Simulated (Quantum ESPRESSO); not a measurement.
# BeCdO2 (invented, CuAu-ordered zincblende type): band edges, effective masses and transport, part 5 of 7

Wanted: the gap, valleys, effective masses and constant-relaxation-time transport of BeCdO2 (invented, CuAu-ordered zincblende type).

Quantum ESPRESSO 7.5; DFT PBE, scalar-relativistic, plane waves, GBRV ultrasoft pseudopotentials.

So far, gap on the ground-state mesh (eV): step 2 (a first look on a coarse mesh) 0.812; step 3 (relaxation) 0.896. The relaxed cell has a = 3.015, c = 4.870 Å (conventional setting).

## 6. Bands along a path

The levels are followed along a path through the zone.

A path through the symmetry points, for the eye.

bands.in reads:

```
 &control
  verbosity = 'high'
    calculation='bands',
    prefix='x',
    outdir='./tmp',
    pseudo_dir='./pseudo',
 /
 &system
  nbnd = 24
    ibrav=0,
    nat=4,
    ntyp=3,
    ecutwfc=45.0,
    ecutrho=270.0,
    occupations='fixed',
 /
 &electrons
  diago_full_acc = .true.
  diago_thr_init = 1.0d-9
    conv_thr=1.0d-12,
    mixing_beta=0.7,
    electron_maxstep=100,
 /
ATOMIC_SPECIES
 Be      9.0122  Be.upf
 Cd    112.4140  Cd.upf
 O      15.9990  O.upf
CELL_PARAMETERS angstrom
     3.014934969    0.000000000    0.000000000
     0.000000000    3.014934969    0.000000000
     0.000000000    0.000000000    4.869757661
ATOMIC_POSITIONS crystal
 Be     0.000000000   0.000000000   0.000000000
 Cd     0.500000000   0.500000000   0.500000000
 O      0.000000000   0.500000000   0.171344357
 O      0.500000000   0.000000000   0.828655643
K_POINTS crystal
 75
   0.000000000  0.000000000  0.000000000 1
   0.000000000  0.062500000  0.000000000 1
   0.000000000  0.125000000  0.000000000 1
   0.000000000  0.187500000  0.000000000 1
   0.000000000  0.250000000  0.000000000 1
   0.000000000  0.312500000  0.000000000 1
   0.000000000  0.375000000  0.000000000 1
   0.000000000  0.437500000  0.000000000 1
      [... 67 more points cut here ...]
```

Launch:

```console
$ OMP_NUM_THREADS=1 mpirun -n 4 pw.x -nk 4 -in bands.in > bands.out
```

Log:

```text
[banner, memory and clock lines left out]
Program PWSCF v.7.5

     Atomic positions and unit cell read from directory:
     ./tmp/x.save/

     Message from routine setup:
     using ibrav=0 with symmetry is DISCOURAGED, use correct ibrav instead

     G-vector sticks info

     bravais-lattice index     =            0
     lattice parameter (alat)  =       5.6974  a.u.
     unit-cell volume          =     298.7169 (a.u.)^3
     number of atoms/cell      =            4
     number of atomic types    =            3
     number of electrons       =        28.00
     number of Kohn-Sham states=           24
     kinetic-energy cutoff     =      45.0000  Ry
     charge density cutoff     =     270.0000  Ry
     Exchange-correlation= SLA  PW   PBE  PBE
                           (   1   4   3   4   0   0   0)

     celldm(1)=   5.697401  celldm(2)=   0.000000  celldm(3)=   0.000000
     celldm(4)=   0.000000  celldm(5)=   0.000000  celldm(6)=   0.000000

     crystal axes: (cart. coord. in units of alat)
               a(1) = (   1.000000   0.000000   0.000000 )
               a(2) = (   0.000000   1.000000   0.000000 )
               a(3) = (   0.000000   0.000000   1.615212 )

     reciprocal axes: (cart. coord. in units 2 pi/alat)
               b(1) = (  1.000000  0.000000  0.000000 )
               b(2) = (  0.000000  1.000000  0.000000 )
               b(3) = (  0.000000  0.000000  0.619114 )

     PseudoPot. # 1 for Be read from file:
     ./pseudo/Be.upf
     Pseudo is Ultrasoft, Zval =  4.0
     Using radial grid of  769 points,  6 beta functions with:
                l(1) =   0
                l(2) =   0
                l(3) =   0
                l(4) =   1
                l(5) =   1
                l(6) =   2
     Q(r) pseudized with 10 coefficients,  rinner =    1.000   1.000   1.000
                                                       1.000   1.000

     PseudoPot. # 2 for Cd read from file:
     ./pseudo/Cd.upf
     Pseudo is Ultrasoft + core correction, Zval = 12.0
     Using radial grid of  889 points,  6 beta functions with:
                l(1) =   0
                l(2) =   0
                l(3) =   1
                l(4) =   1
                l(5) =   2
                l(6) =   2
     Q(r) pseudized with  6 coefficients,  rinner =    1.000   1.000   1.000
                                                       1.000   1.000

     PseudoPot. # 3 for O  read from file:
     ./pseudo/O.upf
     Pseudo is Ultrasoft + core correction, Zval =  6.0
     Using radial grid of  737 points,  5 beta functions with:
                l(1) =   0
                l(2) =   0
                l(3) =   1
                l(4) =   1
                l(5) =   2
     Q(r) pseudized with  8 coefficients,  rinner =    0.900   0.900   0.900
                                                       0.900   0.900

     atomic species   valence    mass     pseudopotential
     Be                4.00     9.01220     Be( 1.00)
     Cd               12.00   112.41400     Cd( 1.00)
     O                 6.00    15.99900     O ( 1.00)

      8 Sym. Ops. (no inversion) found

   Cartesian axes

     site n.     atom                  positions (alat units)
         1        Be     tau(   1) = (   0.0000000   0.0000000   0.0000000  )
         2        Cd     tau(   2) = (   0.5000000   0.5000000   0.8076058  )
         3        O      tau(   3) = (   0.0000000   0.5000000   0.2767574  )
         4        O      tau(   4) = (   0.5000000   0.0000000   1.3384541  )

   Crystallographic axes

     site n.     atom                  positions (cryst. coord.)
         1        Be     tau(   1) = (  0.0000000  0.0000000  0.0000000  )
         2        Cd     tau(   2) = (  0.5000000  0.5000000  0.5000000  )
         3        O      tau(   3) = (  0.0000000  0.5000000  0.1713444  )
         4        O      tau(   4) = (  0.5000000  0.0000000  0.8286556  )

     number of k points=    75
                       cart. coord. in units 2pi/alat
        k(    1) = (   0.0000000   0.0000000   0.0000000), wk =   0.0266667
        k(    2) = (   0.0000000   0.0625000   0.0000000), wk =   0.0266667
        k(    3) = (   0.0000000   0.1250000   0.0000000), wk =   0.0266667
        k(    4) = (   0.0000000   0.1875000   0.0000000), wk =   0.0266667
        k(    5) = (   0.0000000   0.2500000   0.0000000), wk =   0.0266667
        k(    6) = (   0.0000000   0.3125000   0.0000000), wk =   0.0266667
        [...]

                       cryst. coord.
        k(    1) = (   0.0000000   0.0000000   0.0000000), wk =   0.0266667
        k(    2) = (   0.0000000   0.0625000   0.0000000), wk =   0.0266667
        k(    3) = (   0.0000000   0.1250000   0.0000000), wk =   0.0266667
        k(    4) = (   0.0000000   0.1875000   0.0000000), wk =   0.0266667
        k(    5) = (   0.0000000   0.2500000   0.0000000), wk =   0.0266667
        k(    6) = (   0.0000000   0.3125000   0.0000000), wk =   0.0266667
        [...]

     Dense  grid:    22337 G-vectors     FFT dimensions: (  30,  30,  50)

     Smooth grid:    12143 G-vectors     FFT dimensions: (  25,  25,  40)

     Dynamical RAM for                 wfc:       0.56 MB

     Dynamical RAM for     wfc (w. buffer):       0.56 MB

     Dynamical RAM for           str. fact:       1.02 MB

     Dynamical RAM for           local pot:       0.00 MB

     Dynamical RAM for          nlocal pot:       1.35 MB

     Dynamical RAM for                qrad:       3.96 MB

     Dynamical RAM for          rho,v,vnew:       2.05 MB

     Dynamical RAM for           G-vectors:       1.37 MB

     Dynamical RAM for          h,s,v(r/c):       0.11 MB

     Dynamical RAM for          <psi|beta>:       0.02 MB

     Dynamical RAM for                 psi:       1.12 MB

     Dynamical RAM for                hpsi:       1.12 MB

     Dynamical RAM for                spsi:       1.12 MB

     Dynamical RAM for      wfcinit/wfcrot:       1.13 MB

     Dynamical RAM for           addusdens:      16.27 MB

     Check: negative core charge=   -0.000002

     The potential is recalculated from file :
     ./tmp/x.save/charge-density

     negative rho (up, down):  2.226E-02 0.000E+00
     Starting wfcs are   22 randomized atomic wfcs +    2 random wfcs

     Band Structure Calculation
     Davidson diagonalization with overlap

     Computing kpt #:     1  of    19 on this pool

     Computing kpt #:     2  of    19 on this pool

     Computing kpt #:     3  of    19 on this pool

     Computing kpt #:     4  of    19 on this pool

     Computing kpt #:     5  of    19 on this pool

     Computing kpt #:     6  of    19 on this pool

     Computing kpt #:     7  of    19 on this pool

     Computing kpt #:     8  of    19 on this pool

     Computing kpt #:     9  of    19 on this pool

     Computing kpt #:    10  of    19 on this pool

     Computing kpt #:    11  of    19 on this pool

     Computing kpt #:    12  of    19 on this pool

     Computing kpt #:    13  of    19 on this pool

     Computing kpt #:    14  of    19 on this pool

     Computing kpt #:    15  of    19 on this pool

     Computing kpt #:    16  of    19 on this pool

     Computing kpt #:    17  of    19 on this pool

     Computing kpt #:    18  of    19 on this pool

     Computing kpt #:    19  of    19 on this pool

     ethr =  1.00E-09,  avg # of iterations = 34.5

     End of band structure calculation

          k = 0.0000 0.0000 0.0000 (  1515 PWs)   bands (ev):

   -90.0510 -10.1648  -8.8170  -0.1030   0.2920   0.8496   0.8496   1.2100
     2.9968   4.8440   4.8440   6.0947   7.7038   7.7038   8.5999  14.0906
    18.6485  20.8884  21.0277  21.2172  21.2172  23.1493  23.1493  25.9635

          k = 0.0000 0.0625 0.0000 (  1515 PWs)   bands (ev):

   -90.0510 -10.1433  -8.8185  -0.0823   0.3144   0.8329   0.8533   1.1918
     3.0223   4.6832   4.8689   6.1809   7.4520   7.6957   8.8576  14.1399
    18.6765  20.3174  20.9194  21.2978  21.6370  23.0892  23.1565  26.1147

          k = 0.0000 0.1250 0.0000 (  1522 PWs)   bands (ev):

   -90.0509 -10.0802  -8.8245  -0.0379   0.3904   0.7863   0.8636   1.1407
     3.1020   4.3420   4.9402   6.2309   7.0890   7.6714   9.3167  14.2785
    18.6425  19.4719  20.9264  21.5202  21.8647  22.9359  23.2727  26.4919

          k = 0.0000 0.1875 0.0000 (  1524 PWs)   bands (ev):

   -90.0509  -9.9798  -8.8388  -0.0028   0.5120   0.7329   0.8791   1.0663
     3.2460   3.9886   5.0494   5.9420   6.9532   7.6316   9.8068  14.4734
    17.9682  19.2492  20.8808  21.7861  21.8888  22.8074  23.5792  26.7119

     [... levels at further points cut ...]
          k = 0.5000 0.5000 0.3096 (  1528 PWs)   bands (ev):

   -90.0506  -8.9533  -8.9533  -0.0853   0.8078   0.8078   0.9374   1.4908
     3.1188   4.3158   4.8890   5.0794   5.0794   6.1315  14.6430  14.6430
    16.4687  17.7468  18.3516  18.3516  22.6518  23.0826  23.6997  24.0434

     XML data file, pseudopotentials, collected wavefunctions
```

Run time: 7.6 s. Hardware: 4 MPI ranks of Arm Neoverse V2, shared host; peak memory 0.09 GiB.

Electronic bands along the path, in eV, zero at the Fermi or highest occupied level of the dense run; v1 is the highest filled band, c1 the lowest empty one:

```csv
point,v4,v3,v2,v1,c1,c2
Γ,-2.86,-1.61,0.00,0.00,0.90,6.39
halfway,-2.52,-2.25,-0.82,-0.13,2.61,6.93
X,-2.45,-2.24,-2.13,-0.31,4.63,5.20
halfway,-2.88,-2.56,-2.00,-0.99,4.78,5.17
M,-2.96,-1.98,-1.98,-1.53,5.13,5.13
halfway,-3.52,-2.01,-1.59,-0.45,3.21,7.52
Γ,-2.86,-1.61,0.00,0.00,0.90,6.39
halfway,-2.66,-2.17,-0.20,-0.20,1.93,6.19
Z,-2.42,-2.42,-0.44,-0.44,3.09,5.80
halfway,-2.29,-1.76,-1.08,-0.33,3.18,7.48
R,-2.15,-1.12,-1.08,-0.24,4.31,4.58
halfway,-3.13,-2.13,-1.41,-0.55,5.46,5.57
A,-2.81,-2.62,-2.62,-1.57,6.94,6.94
halfway,-2.57,-2.11,-1.61,-0.16,3.67,7.86
Z,-2.42,-2.42,-0.44,-0.44,3.09,5.80
jump to X,-2.45,-2.24,-2.13,-0.31,4.63,5.20
halfway,-2.14,-1.72,-1.57,-0.28,4.48,4.91
R,-2.15,-1.12,-1.08,-0.24,4.31,4.58
jump to M,-2.96,-1.98,-1.98,-1.53,5.13,5.13
halfway,-2.96,-2.31,-2.31,-1.55,5.91,5.91
A,-2.81,-2.62,-2.62,-1.57,6.94,6.94
```

The electronic bands as a text plot (rows in eV, shown from -5.4 to 4.6 only):

```
    4.4 |     +         +                ++        +      +++
    4.0 |                               +
    3.5 |    +           +             +            +
    3.1 |                 +       +++++              ++++
    2.7 |   +              +
    2.3 |  +                     +
    1.9 |                   +
    1.5 | +                  +  +
    1.0 |+                    ++
    0.6 |
    0.2 |
   -0.2 |********          *******   ******        ****  ****
   -0.6 | ***    *       **  *    ***      ***    *    **
   -1.0 |         **    *   *        *******  *       *     *
   -1.4 |**  *      ****  *****        *    *  ***  **     * ****
   -1.9 |  *  *  **********    **    **    * **   ** *    *  *
   -2.3 |   *****  ** ****       ********** **  ************* **
   -2.7 |****    **           *******      *  **    *  **       *
   -3.1 |*   **   *******  ***       **     ***   **  *      ***
   -3.5 | ** **  *       ****                 ****   *          *
   -3.9 |   * ******* *****            *    **    ***    **
   -4.4 |  ***       *     **    ****   ****  * ****   ** ******
   -4.8 |**                  ****    *      ** *    ***         *
   -5.2 |                             ******               **
         Γ     X     M         Γ   Z     R     A        Z|X R|M A
```

On this path the gap is direct, 0.90 eV, with the valence top at Γ and the conduction bottom at Γ.

(Part 5 of 7 ends here.)

[Launcher and loader lines and one remark on files are left out of these logs.]

[Logs are printed without paths, hosts, clocks, repeated set-up lines and the standing remarks that a program may print on its own settings, such as how far it seeks lower states.]

[Hosts, paths, dates, database ids (printed as entryN), source tags and the programs' standing remarks are cut or masked in the printed files.]
